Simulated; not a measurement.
# How the tunnelling decay constant of hypothetical Al₂CuAgTe₄ follows its gap from PBE to LDA

A film that serves as a tunnel barrier is described by how fast an electron wave dies out inside it. That decay constant depends on the gap, and the gap depends on the density functional. Anyone who carries a calculated decay constant from one gap to another therefore needs the rule that connects them. Two simple rules are available, one linear in the gap and one going as its square root, and they predict different currents.

The example is Al₂CuAgTe₄, a hypothetical compound made by putting Ag in place of half the Cu in chalcopyrite-type AlCuTe₂. Its structure was relaxed but not tested for stability, so it serves here as a test of the rule. Tunnelling runs along the normal of (001), at zero parallel momentum.

## Two coupled bands

Let the band edges $E_c$ and $E_v$ lie at $k=0$, with $E_g=E_c-E_v$. Near the edges the wave function is written as $e^{ikz}$ times a mixture of the two edge states. All other states are left out, which is the first approximation. The Schrödinger equation then becomes a two-by-two problem with the matrix

$$
\begin{pmatrix} E_c+\dfrac{\hbar^2k^2}{2m_0} & \dfrac{\hbar P k}{m_0}\\[2mm] \dfrac{\hbar P k}{m_0} & E_v+\dfrac{\hbar^2k^2}{2m_0}\end{pmatrix},
$$

where $P$ is the momentum matrix element between the edge states, chosen real. With $A=\hbar P/m_0$ and $W=E-\hbar^2k^2/2m_0$, the vanishing determinant gives

$$
(W-E_c)(W-E_v)=A^2k^2 .
$$

In the gap the wave decays, so $k=i\kappa$. Measuring $W$ from mid-gap by $w$ turns this into

$$
\kappa^2=\frac{E_g^2/4-w^2}{A^2}.
$$

This is a loop that starts at one edge and ends at the other. Its vertex lies at $w=0$:

$$
\kappa_{\max}=\frac{E_g}{2A}.
$$

The free-electron term shifts the energy of the vertex but not its height. It is dropped from here on, so that $W=E$.

## The edge mass and two scaling rules

Close to the conduction edge $E-E_v\approx E_g$, and therefore

$$
E\approx E_c+\frac{A^2k^2}{E_g}=E_c+\frac{\hbar^2k^2}{2m},\qquad m=\frac{\hbar^2E_g}{2A^2}.
$$

The valence edge has the same curvature with opposite sign. Restoring the free-electron term adds $1/m_0$ to the inverse electron mass and subtracts it from the inverse hole mass, so $1/m$ is the mean of the two. Eliminating $A$ gives Franz's form,

$$
\kappa_{\max}=\frac{1}{\hbar}\sqrt{\frac{mE_g}{2}} .
$$

The two expressions for $\kappa_{\max}$ are equivalent for one gap, but they part when the gap changes:

- If $A$ stays, the mass follows the gap and $\kappa_{\max}\propto E_g$.
- If $m$ stays, as for bands whose curvature comes from other states, $\kappa_{\max}\propto\sqrt{E_g}$.

For a film of thickness $d$ the transmission is taken as a prefactor times $e^{-2\kappa d}$, the 2 coming from squaring the amplitude. With an unchanged prefactor, and the electron at the vertex in both cases, the transmission changes by

$$
f=\exp[-2(\kappa_2-\kappa_1)d].
$$

## From the PBE loop to the LDA loop

| quantity | symbol | value | unit | origin |
| --- | --- | --- | --- | --- |
| gap before | $E_{g,1}$ | 0.9505 | eV | computed [1] |
| largest decay constant before (vertex of the loop) | $\kappa_1$ | 0.07883 | 1/Å | computed [1] |
| gap after | $E_{g,2}$ | 0.7874 | eV | computed [2] |
| film thickness | $d$ | 20 | Å | chosen condition |
| computed largest decay constant after | $\kappa_2$ | 0.06543 | 1/Å | computed [2] |

[1] Computed: unnamed code, PBE DFT, plane waves, PAW files; complex bands by layer matching along the plane's normal.

[2] Computed: unnamed code, LDA DFT, plane waves, PAW files; complex bands by layer matching along the plane's normal.

Constants: $\hbar^2/2m_0$ = 3.81 eV Å².

The ratio of the gaps is

$$
r=\frac{E_{g,2}}{E_{g,1}}=\frac{0.7874}{0.9505}=0.8284 .
$$

The PBE loop fixes the coupling and the mean edge mass:

$$
A=\frac{E_{g,1}}{2\kappa_1}=\frac{0.9505\ \text{eV}}{2\times0.07883\ \text{Å}^{-1}}=6.03\ \text{eV Å},
$$

$$
\frac{m}{m_0}=\frac{4(\hbar^2/2m_0)\kappa_1^2}{E_{g,1}}=\frac{4\times3.81\times0.07883^2}{0.9505}=0.0996 .
$$

In the second line eV Å² times Å⁻² divided by eV leaves a pure number, as it should.

With fixed coupling the LDA decay constant becomes

$$
\kappa_2^{(A)}=\kappa_1r=0.07883\times0.8284=0.06530\ \text{Å}^{-1},
$$

and with fixed mass

$$
\kappa_2^{(m)}=\kappa_1\sqrt r=0.07883\times\sqrt{0.8284}=0.07175\ \text{Å}^{-1}.
$$

For the film of 20 Å the transmission changes by

$$
f^{(A)}=\exp[-2(0.06530-0.07883)\times20]=1.72,
$$

$$
f^{(m)}=\exp[-2(0.07175-0.07883)\times20]=1.33 .
$$

The power that connects the two computed loops follows from $\kappa\propto E_g^{\,n}$:

$$
n=\frac{\ln(\kappa_2/\kappa_1)}{\ln r}=\frac{\ln(0.06543/0.07883)}{\ln0.8284}=0.99 .
$$

| quantity | estimate | reference | unit | estimate less reference |
| --- | --- | --- | --- | --- |
| largest decay constant after, fixed coupling | 0.06530 | 0.06543 (a) | 1/Å | −1.3×10⁻⁴ (−0.2 %) |
| largest decay constant after, fixed mass | 0.07175 | 0.06543 (a) | 1/Å | +0.0063 (+9.7 %) |
| change of the transmission, fixed coupling | 1.72 | 1.71 (a) | – | +0.010 (+0.6 %) |

(a) Full calculation, as in [2].

## What decides between the rules

The reference for the decay constant is the complex band structure computed with LDA. Fixed coupling meets it within 0.2 %, while fixed mass lies 9.7 % too high. The decay constant thus follows the gap almost in proportion, and the film transmits about 1.7 times as much with the LDA gap as with the PBE gap. Doubling the thickness would square that factor.

The reference for the transmission is the same exponential evaluated with the two computed decay constants. It shows how an error in $\kappa$ reaches the current, but it does not test the exponential law or the constant prefactor.

The success of the linear rule has a plain reading. With the atoms held in place, the change of functional moves the edges but hardly alters the edge states, so their momentum matrix element survives. The power near one also argues that the two edge bands owe their curvature mostly to each other, as in narrow direct gaps. Had the curvature come from remote states, the power would have been near one half.

## How far the rule carries

Both decay constants inherit the errors of their gaps. Semilocal functionals usually give gaps that are too small, and a gap larger by half would raise $\kappa$, and with it the exponent $2\kappa d$, by half at fixed coupling. The linear rule suits such a correction only if the coupling survives it. A rigid upward shift of the conduction bands keeps their curvature, and is therefore not the fixed-coupling case.

Spin-orbit coupling, left out of both loops, can lift a telluride valence edge by roughly a few tenths of an eV. That narrows the gap and lowers $\kappa$. It also mixes the valence states, which can weaken the coupling and raise $\kappa$ again.

The rule concerns the vertex alone. At a fixed depth below the conduction edge, or at another parallel wavevector, the decay constant may change differently.

## A neighbouring quantity

The same law says that the mean inverse edge mass along the (001) normal should grow as the gap shrinks, in inverse proportion to it. The full calculations bear this out from the side of real wavevectors: from PBE to LDA the masses at both edges fall by roughly a sixth, about as much as the gap. The coupling inferred from the vertex thus also describes the edges fairly well.

Wall times in the study that this comes from, which may hold more runs than are used here (Al2CuAgTe4, 8 atoms, cutoff 420 eV), all on 2 threads of Arm Neoverse V2, shared host:

| run | level | k-mesh | wall time |
| --- | --- | --- | --- |
| cell relaxation | PBE | 6×6×6 | 2.4 min |
| SCF and bands | PBE | 6×6×6 | 1.7 min |
| SCF and transmission | PBE | 4×4×4 | 2 min |
| SCF and bands | LDA | 6×6×6 | 1.7 min |
| SCF and transmission | LDA | 4×4×4 | 1.9 min |
